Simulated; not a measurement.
# I(V) of W(100) / 3 layers MgO / W(100)

How does W(100) / 3 layers MgO / W(100) conduct as the bias rises, and where does the voltage fall?

Program: an electronic-structure code. Level of theory: plane-wave DFT, PBE+D3(BJ), PAW files; relaxation of a short slab with its lowest layers held; PAW set soft_1, in the first sound run; inputs show where later runs differ. Results are calculated unless marked as measured.

**1. The structure**

The cell holds 14 atoms: 8 W, 3 O and 3 Mg. Cell: a = 3.165 Å, b = 3.165 Å, c = 32.959 Å, α = 90.0°, β = 90.0°, γ = 90.0°. It derives from MgO and W. Vacuum lies along c.

**2. Relaxation of a short slab**

The distances at the junction aren't known in advance. A short slab of four layers a side finds them cheaply; its lowest layers are held. D3(BJ) dispersion is added in case the barrier binds weakly; it also acts between the metal's atoms, where it tends to overbind.

Contents of input.yaml:

```yaml
crystal:
  lattice:
    - [3.1648, 0.0, 0.0]
    - [0.0, 3.1648, 0.0]
    - [0.0, 0.0, 32.9590311865]
  atoms:
    - { symbol: W, position: [0.5, 0.5, 0.1820441859] }
    - { symbol: W, position: [0.0, 0.0, 0.2300553058] }
    - { symbol: W, position: [0.5, 0.5, 0.2780664258] }
    - { symbol: W, position: [0.0, 0.0, 0.3260775458] }
    - { symbol: O, position: [0.0, 0.0, 0.3943562092] }
    - { symbol: Mg, position: [0.5, 0.5, 0.3943562092] }
    - { symbol: O, position: [0.5, 0.5, 0.4544889535] }
    - { symbol: Mg, position: [0.0, 0.0, 0.4544889535] }
    - { symbol: O, position: [0.0, 0.0, 0.5146216978] }
    - { symbol: Mg, position: [0.5, 0.5, 0.5146216978] }
    - { symbol: W, position: [0.0, 0.0, 0.5829003613] }
    - { symbol: W, position: [0.5, 0.5, 0.6309114813] }
    - { symbol: W, position: [0.0, 0.0, 0.6789226012] }
    - { symbol: W, position: [0.5, 0.5, 0.7269337212] }
kpoints:
  mp_grid: { grid: [8, 8, 1] }
hamiltonian:
  xc: pbe
  dispersion: d3bj
  pseudopotentials: { kind: paw, paw: { folder: soft_1 } }
scf:
  occupations: { method: fermi_dirac, width: 0.1 }
relax:
  f_tol: 0.03
  max_steps: 80
  constraints: [{ sites: [0, 1] }]
output:
  write_potential: true
  write_density: true
  volumetric_format: npy
```

The run is started by

```
$ dft run input.yaml --threads 4 --pin off --max-ram 15360MiB --backend cpu --events-out ev --progress --plain --runs-dir out
```

Numbers of over 12 decimals in the logs are rounded to 6 here.

Log:

```text
Warning: crystal.symmetry: narrowed to the stabiliser of the relax constraints — unitary ops 16 → 8; lowered at sites 0, 1, 12, 13 (the operations that carried what is held of a site onto what its image site leaves free; the constrained walk keeps no symmetry that its constraints do not admit)
Engine: dft, aarch64-unknown-linux-gnu
Pseudopotentials: kind: paw
Pseudopotential: W, paw, valence charge 14, recommended cutoff 420 eV (normal), soft_1/W.paw
Pseudopotential: O, paw, valence charge 6, recommended cutoff 420 eV (normal), soft_1/O.paw
Pseudopotential: Mg, paw, valence charge 10, recommended cutoff 420 eV (normal), soft_1/Mg.paw
Functional definition: PBE
  parameter kappa = 0.804
  parameter beta = 0.066725
  exchange = pbe_x(kappa = kappa, mu = beta*pi^2/3)
  correlation = pbe_c(beta = beta)
Crystal: 14 atoms, lattice volume = 330.116 Å³
Basis set: ecut = 420 eV, 6495 PW (Γ), exchange–correlation on 48×48×450 points (8 copies of the dense FFT grid, shifted against one another)
Bands: 96, of which v1, the nominal top of the filled ones, is band 80 counted from 1 (79 counted from 0)
Symmetry: 8 space group operations
k-points: 15 of 64
Non-local potential: W, projectors of the file, l = 0: 3, l = 1: 2, l = 2: 2, l = 3: 1
Non-local potential: O, projectors of the file, l = 0: 2, l = 1: 2, l = 2: 1
Non-local potential: Mg, projectors of the file, l = 0: 3, l = 1: 2, l = 2: 1
PAW form: soft (Blöchl's): semilocal exchange-correlation on the pseudo side does not see the compensation charge
PAW one-centre angular grid: W, 590 points (default); XC on 64 Gauss nodes
PAW one-centre angular grid: O, 110 points (default); XC on 64 Gauss nodes
PAW one-centre angular grid: Mg, 110 points (default); XC on 64 Gauss nodes
Initial density: superposition of atomic densities (neutral atoms: chi_scale 0, normalization atom)
Initial wavefunctions: pseudopotential atomic-orbital guess
Functional: x = pbe(κ = 0.804, μ = 0.219515), c = pbe(β = 0.066725)
SCF iter   1: F=—  HF=-90575.596505 eV  |F-HF|=—  |Δ(HF+E_count)|=         —  Δρ=8.32e-2  dr2=7.78e1  ethr=3.10e-3  ⟨swp⟩=7.6  Hψ=6260  notcnv=0
preconditioner: auto → LDOS  [metal: Δε(μ)=0.076 eV  Ē_g=6.141 eV  σ=0.100 eV  W_gap=0.19  n_scr=84 (ndim 8)  ℏωp=16.6 eV  f_vac=0.348  D(μ)=7.54/eV (n_scr^D=40)  β→1.0]
SCF iter   2: F=—  HF=-90577.418783 eV  |F-HF|=—  |Δ(HF+E_count)|=    1.82e0  Δρ=1.17e-1  dr2=1.23e2  ethr=3.10e-3  ⟨swp⟩=6.7  Hψ=4740  notcnv=0  defer=6
SCF iter   3: F=—  HF=-90566.037736 eV  |F-HF|=—  |Δ(HF+E_count)|=    1.14e1  Δρ=1.67e-2  dr2=7.34e-1  ethr=3.10e-3  ⟨swp⟩=5.1  Hψ=3586  notcnv=0  defer=23
SCF iter   4: F=—  HF=-90565.996012 eV  |F-HF|=—  |Δ(HF+E_count)|=   4.17e-2  Δρ=5.03e-3  dr2=2.67e-1  ethr=4.59e-4  ⟨swp⟩=2.8  Hψ=2542  notcnv=0  defer=15
SCF iter   5: F=—  HF=-90565.984429 eV  |F-HF|=—  |Δ(HF+E_count)|=   1.16e-2  Δρ=2.04e-3  dr2=9.48e-2  ethr=1.67e-4  ⟨swp⟩=2.2  Hψ=1999  notcnv=0  defer=15
SCF iter   6: F=—  HF=-90565.984598 eV  |F-HF|=—  |Δ(HF+E_count)|=   1.69e-4  Δρ=6.22e-4  dr2=6.98e-3  ethr=5.93e-5  ⟨swp⟩=1.9  Hψ=1551  notcnv=0  defer=15
SCF iter   7: F=—  HF=-90565.984511 eV  |F-HF|=—  |Δ(HF+E_count)|=   8.74e-5  Δρ=2.00e-4  dr2=2.24e-4  ethr=4.36e-6  ⟨swp⟩=2.4  Hψ=2021  notcnv=0  defer=15
SCF iter   8: F=—  HF=-90565.984551 eV  |F-HF|=—  |Δ(HF+E_count)|=   4.05e-5  Δρ=8.50e-5  dr2=9.41e-5  ethr=1.40e-7  ⟨swp⟩=2.9  Hψ=2186  notcnv=0  defer=15
SCF iter   9: F=-90565.984548 eV  HF=-90565.984549 eV  |F-HF|=2.55e-7  |Δ(HF+E_count)|=   2.90e-6  Δρ=2.28e-5  dr2=3.56e-6  ethr=1.41e-8  ⟨swp⟩=11.9  Hψ=13386  notcnv=0
SCF 1 converged in 9 iterations: F = -90565.984548 eV  dr2 = 3.56e-6
  greatest PAW one-centre occupation: 1.000 electrons in one spin orbital (limit 2), on the Mg atom at site 7 (counted from 0), in its partial waves of l = 0
relax step   1: F+E_penalty+E_count = -90565.98454827 eV  Δ(F+E_penalty+E_count) = +0.000e0 eV  max|allowed force component| = 1.713e0 eV/Å  Δτ_max = 0.0000 Å  (9 SCF iters, dr2 threshold 2.25e-5 eV, accepted)
Initial density: handed on by an earlier stage of this run
Initial wavefunctions: those handed on with the density
SCF iter   1: F=—  HF=-90566.674358 eV  |F-HF|=—  |Δ(HF+E_count)|=         —  Δρ=1.62e-2  dr2=8.05e0  ethr=3.10e-3  ⟨swp⟩=5.7  Hψ=3537  notcnv=0  defer=1
preconditioner: auto → LDOS  [metal: Δε(μ)=0.014 eV  Ē_g=6.929 eV  σ=0.100 eV  W_gap=0.03  n_scr=84 (ndim 8)  ℏωp=17.3 eV  f_vac=0.358  D(μ)=9.82/eV (n_scr^D=76)  β→1.0]
SCF iter   2: F=—  HF=-90566.550802 eV  |F-HF|=—  |Δ(HF+E_count)|=   1.24e-1  Δρ=6.39e-3  dr2=6.12e-1  ethr=3.10e-3  ⟨swp⟩=2.0  Hψ=2000  notcnv=0  defer=9
SCF iter   3: F=—  HF=-90566.498105 eV  |F-HF|=—  |Δ(HF+E_count)|=   5.27e-2  Δρ=2.49e-3  dr2=7.67e-2  ethr=3.82e-4  ⟨swp⟩=2.6  Hψ=2237  notcnv=0  defer=8
SCF iter   4: F=—  HF=-90566.488264 eV  |F-HF|=—  |Δ(HF+E_count)|=   9.84e-3  Δρ=5.39e-4  dr2=2.14e-3  ethr=4.79e-5  ⟨swp⟩=2.4  Hψ=2035  notcnv=0  defer=8
SCF iter   5: F=—  HF=-90566.488105 eV  |F-HF|=—  |Δ(HF+E_count)|=   1.59e-4  Δρ=3.42e-4  dr2=7.06e-4  ethr=1.34e-6  ⟨swp⟩=2.9  Hψ=2480  notcnv=0  defer=8
SCF iter   6: F=—  HF=-90566.488096 eV  |F-HF|=—  |Δ(HF+E_count)|=   8.87e-6  Δρ=1.63e-4  dr2=1.86e-4  ethr=4.41e-7  ⟨swp⟩=2.1  Hψ=1889  notcnv=0  defer=8
SCF iter   7: F=-90566.488076 eV  HF=-90566.488085 eV  |F-HF|=8.93e-6  |Δ(HF+E_count)|=   1.10e-5  Δρ=4.40e-5  dr2=1.48e-5  ethr=6.25e-8  ⟨swp⟩=12.0  Hψ=14010  notcnv=0
SCF 2 converged in 7 iterations: F = -90566.488076 eV  dr2 = 1.48e-5
relax step   2: F+E_penalty+E_count = -90566.48807618 eV  Δ(F+E_penalty+E_count) = -5.035e-1 eV  max|allowed force component| = 1.363e0 eV/Å  Δτ_max = 0.1947 Å  (7 SCF iters, dr2 threshold 1.00e-4 eV, accepted)
SCF iter   1: F=—  HF=-90566.903432 eV  |F-HF|=—  |Δ(HF+E_count)|=         —  Δρ=1.62e-2  dr2=1.18e1  ethr=3.10e-3  ⟨swp⟩=5.3  Hψ=3452  notcnv=0  defer=2
preconditioner: auto → LDOS  [metal: Δε(μ)=0.092 eV  Ē_g=6.929 eV  σ=0.100 eV  W_gap=0.23  n_scr=84 (ndim 8)  ℏωp=17.3 eV  f_vac=0.362  D(μ)=9.21/eV (n_scr^D=66)  β→1.0]
SCF iter   2: F=—  HF=-90566.688577 eV  |F-HF|=—  |Δ(HF+E_count)|=   2.15e-1  Δρ=4.40e-3  dr2=6.25e-1  ethr=3.10e-3  ⟨swp⟩=2.0  Hψ=1812  notcnv=0  defer=5
SCF iter   3: F=—  HF=-90566.679090 eV  |F-HF|=—  |Δ(HF+E_count)|=   9.49e-3  Δρ=1.87e-3  dr2=5.99e-2  ethr=3.91e-4  ⟨swp⟩=2.1  Hψ=2032  notcnv=0  defer=8
SCF iter   4: F=—  HF=-90566.673817 eV  |F-HF|=—  |Δ(HF+E_count)|=   5.27e-3  Δρ=5.01e-4  dr2=1.47e-3  ethr=3.75e-5  ⟨swp⟩=2.6  Hψ=1997  notcnv=0  defer=8
SCF iter   5: F=—  HF=-90566.673565 eV  |F-HF|=—  |Δ(HF+E_count)|=   2.51e-4  Δρ=2.41e-4  dr2=2.35e-4  ethr=9.22e-7  ⟨swp⟩=3.0  Hψ=2670  notcnv=0  defer=8
SCF iter   6: F=—  HF=-90566.673563 eV  |F-HF|=—  |Δ(HF+E_count)|=   2.37e-6  Δρ=1.02e-4  dr2=6.13e-5  ethr=6.25e-8  ⟨swp⟩=12.1  Hψ=14301  notcnv=0
SCF iter   7: F=-90566.673561 eV  HF=-90566.673561 eV  |F-HF|=1.00e-7  |Δ(HF+E_count)|=   1.97e-6  Δρ=2.50e-5  dr2=4.98e-6  ethr=3.83e-8  ⟨swp⟩=13.1  Hψ=14161  notcnv=0
SCF 3 converged in 7 iterations: F = -90566.673561 eV  dr2 = 4.98e-6
relax step   3: F+E_penalty+E_count = -90566.67356088 eV  Δ(F+E_penalty+E_count) = -1.855e-1 eV  max|allowed force component| = 7.888e-1 eV/Å  Δτ_max = 0.1943 Å  (7 SCF iters, dr2 threshold 1.00e-4 eV, accepted)
[...]
relax step   4: F+E_penalty+E_count = -90566.76373036 eV  Δ(F+E_penalty+E_count) = -9.017e-2 eV  max|allowed force component| = 1.886e-1 eV/Å  Δτ_max = 0.1816 Å  (7 SCF iters, dr2 threshold 1.00e-4 eV, accepted)
[...]
relax step   5: F+E_penalty+E_count = -90566.77380815 eV  Δ(F+E_penalty+E_count) = -1.008e-2 eV  max|allowed force component| = 6.074e-2 eV/Å  Δτ_max = 0.0867 Å  (7 SCF iters, dr2 threshold 2.22e-6 eV, accepted)
SCF iter   1: F=—  HF=-90566.775984 eV  |F-HF|=—  |Δ(HF+E_count)|=         —  Δρ=1.68e-3  dr2=9.37e-2  ethr=6.01e-4  ⟨swp⟩=2.5  Hψ=2128  notcnv=0  defer=14
preconditioner: auto → LDOS  [metal: Δε(μ)=0.002 eV  Ē_g=6.982 eV  σ=0.100 eV  W_gap=0.00  n_scr=84 (ndim 8)  ℏωp=17.3 eV  f_vac=0.369  D(μ)=10.41/eV (n_scr^D=76)  β→1.0]
SCF iter   2: F=—  HF=-90566.774508 eV  |F-HF|=—  |Δ(HF+E_count)|=   1.48e-3  Δρ=4.62e-4  dr2=1.40e-3  ethr=5.86e-5  ⟨swp⟩=1.0  Hψ=1665  notcnv=0  defer=14
SCF iter   3: F=—  HF=-90566.774424 eV  |F-HF|=—  |Δ(HF+E_count)|=   8.43e-5  Δρ=2.54e-4  dr2=6.10e-4  ethr=8.77e-7  ⟨swp⟩=3.0  Hψ=2485  notcnv=0  defer=14
SCF iter   4: F=—  HF=-90566.774352 eV  |F-HF|=—  |Δ(HF+E_count)|=   7.16e-5  Δρ=4.66e-5  dr2=1.03e-5  ethr=3.81e-7  ⟨swp⟩=2.0  Hψ=1910  notcnv=0  defer=14
SCF iter   5: F=—  HF=-90566.774731 eV  |F-HF|=—  |Δ(HF+E_count)|=   3.79e-4  Δρ=2.98e-5  dr2=3.95e-6  ethr=6.45e-9  ⟨swp⟩=3.0  Hψ=3023  notcnv=0  defer=14
SCF iter   6: F=—  HF=-90566.774731 eV  |F-HF|=—  |Δ(HF+E_count)|=   2.02e-8  Δρ=1.12e-5  dr2=5.36e-7  ethr=2.47e-9  ⟨swp⟩=2.1  Hψ=1819  notcnv=0  defer=14
SCF iter   7: F=-90566.774731 eV  HF=-90566.774731 eV  |F-HF|=4.75e-8  |Δ(HF+E_count)|=   4.26e-8  Δρ=2.82e-6  dr2=4.19e-8  ethr=6.25e-11  ⟨swp⟩=11.5  Hψ=11263  notcnv=0
SCF 6 converged in 7 iterations: F = -90566.774731 eV  dr2 = 4.19e-8
relax step   6: F+E_penalty+E_count = -90566.77473093 eV  Δ(F+E_penalty+E_count) = -9.228e-4 eV  max|allowed force component| = 1.529e-2 eV/Å  Δτ_max = 0.0152 Å  (7 SCF iters, accepted)
NSCF: frozen V_eff on 15 k-points
the band table was solved once a step of the walk had ended and its energy, with any forces and stress, was formed, with the checks that follow a solve (6691 applications of the Hamiltonian). They found nothing against the state; the energy, forces and stress were not computed again (output.eigenvalues in the input reference)
WARN: The output density's exchange-correlation potential varies sharply where the density is thin. Do not read a vacuum level from v_tot or v_xc, or from such a field of the output density. On a cell that repeats whose density bears no net charge and no dipole along the vacuum's axis use v_es (v_loc + v_h of the components); under efield.dipole_correction with no amplitude use v_es + v_field, which holds any externa [...]
SCF converged after 7 iterations
Free energy (F): -90566.774731 eV
Harris-Foulkes:  -90566.774731 eV  (|F-HF|=4.75e-8)
Internal energy: -90566.431526 eV  (E = F + TS)
E sigma→0 (E₀):  -90566.603129 eV
Entropy (-TS):   -0.343204 eV (-24.515 meV/atom)
Fermi energy:    8.796081 eV
--- Per-component energies (eV) ---
  E_band       = -3171.144639
  E_kinetic    = 4095.904695
  E_local      = -222809.557218  (includes V_loc(G=0)·N_el)
  E_nonlocal   = 541.708393
  E_hartree    = 109393.173544
  E_xc         = -2434.290946
  E_vxc        = -2225.192707  (∫ρ·V_xc dr)
  E_paw        = -70014.224216  (= ΣΔE_a)
  E_vpaw       = -1560.426876  (= ΣTr[D̂ρ^β])
  E_aug_tail   = 0.002909  (compensation charges beyond the density's cutoff)
  E_ewald      = 90666.709312
  E_disp       = -5.858000  (pairwise vdW)
  E_smearing   = -0.343204  (= −TS)
  E_closure    = -0.000000  (closes the sum)
  Σ components = -90566.774731   (vs F -90566.774731, Δ=0.00e0)
--- Forces (eV/Å), atoms counted from 1 ---
  atom   1  W      0.00000000     0.00000000     1.86343936
  atom   2  W     -0.00000000     0.00000000    -1.86188390
  atom   3  W      0.00000000     0.00000000     0.00433730
  atom   4  W     -0.00000000     0.00000000    -0.00416703
  atom   5  O      0.00000000     0.00000000     0.00043610
  atom   6  Mg     0.00000000     0.00000000     0.00936658
  atom   7  O      0.00000000     0.00000000     0.00152422
  atom   8  Mg    -0.00000000     0.00000000    -0.00406186
  atom   9  O     -0.00000000     0.00000000     0.00444985
  atom  10  Mg    -0.00000000     0.00000000    -0.01529202
  atom  11  W      0.00000000     0.00000000    -0.00708098
  atom  12  W     -0.00000000     0.00000000     0.00939019
  atom  13  W      0.00000000     0.00000000     0.00871150
  atom  14  W     -0.00000000     0.00000000    -0.00928010
  max |Σ_I F_I| component: 1.11e-4 eV/Å
--- Band table (eV; the first three rows and the last of 15) ---
  k-point 0: bands = [... 76 lower, 8.5339, 8.5662, 8.6698, 8.6698, 8.6927, 8.6927, 9.0021, 9.3695, ... 12 higher]
  k-point 1: bands = [... 76 lower, 8.6604, 8.6688, 8.7675, 8.8309, 8.8793, 8.9296, 9.1532, 9.1664, ... 12 higher]
  k-point 2: bands = [... 76 lower, 8.1404, 8.4948, 8.5774, 8.6130, 8.6278, 8.7985, 9.5690, 9.6690, ... 12 higher]
  k-point 14: bands = [... 76 lower, 9.9862, 9.9862, 10.1474, 10.1474, 10.7783, 10.8197, 11.1777, 11.1777, ... 12 higher]
--- Relaxed structure (6 steps of the walk, 6 accepted, 0 SCFs on fresh bases) ---
  F+E_penalty+E_count = -90566.77473093 eV   max|allowed force component| = 1.529e-2 eV/Å
  atoms:
    - { symbol: W, position: [0.5, 0.5, 0.182044] }
    - { symbol: W, position: [0.0, 0.0, 0.230055] }
    - { symbol: W, position: [0.5, 0.5, 0.280098] }
    - { symbol: W, position: [0, 0.0, 0.323190] }
    - { symbol: O, position: [0, 0.0, 0.388113] }
    - { symbol: Mg, position: [0.5, 0.5, 0.384696] }
    - { symbol: O, position: [0.5, 0.5, 0.448443] }
    - { symbol: Mg, position: [0, 0.0, 0.448443] }
    - { symbol: O, position: [0, 0.0, 0.508783] }
    - { symbol: Mg, position: [0.5, 0.5, 0.512142] }
    - { symbol: W, position: [0, 0.0, 0.573722] }
    - { symbol: W, position: [0.5, 0.5, 0.615484] }
    - { symbol: W, position: [0, 0.0, 0.667907] }
    - { symbol: W, position: [0.5, 0.5, 0.709278] }
```

Wall time 70 s (4 threads of Arm Neoverse V2, shared host); peak memory 1.1 GiB; 4.6 min of CPU time.

Step by step:

| step | energy less that of the first step (eV) | largest force component (eV/Å) |
| --- | --- | --- |
| 1 | 0.0000 | 1.7126 |
| 2 | -0.5035 | 1.3634 |
| 3 | -0.6890 | 0.7888 |
| 4 | -0.7792 | 0.1886 |
| 5 | -0.7893 | 0.0607 |
| 6 | -0.7902 | 0.0153 |

The atoms that moved most (Å):

| atom | dx | dy | dz | length |
| --- | --- | --- | --- | --- |
| W14 | 0.000 | 0.000 | -0.582 | 0.582 |
| W12 | 0.000 | 0.000 | -0.508 | 0.508 |
| W13 | 0.000 | 0.000 | -0.363 | 0.363 |
| Mg6 | 0.000 | 0.000 | -0.318 | 0.318 |
| W11 | 0.000 | 0.000 | -0.303 | 0.303 |
| O5 | 0.000 | 0.000 | -0.206 | 0.206 |
| Mg8 | 0.000 | 0.000 | -0.199 | 0.199 |
| O7 | 0.000 | 0.000 | -0.199 | 0.199 |

Numbers from this step:

```yaml
free_energy: -90566.7747 eV
energy_at_zero_smearing: -90566.6031 eV
fermi_energy: 8.796 eV
```

The largest force component on a free atom ends at 0.015 eV/Å, under the tolerance of 0.03, after 6 steps.

(Part 1 of 2 ends here.)

[Logs are printed without paths, hosts, clocks, repeated set-up lines and the standing remarks that a program may print on its own settings, such as how far it seeks lower states.]

[Hosts, paths, dates, database ids (printed as entryN), source tags and the programs' standing remarks are cut or masked in the printed files.]
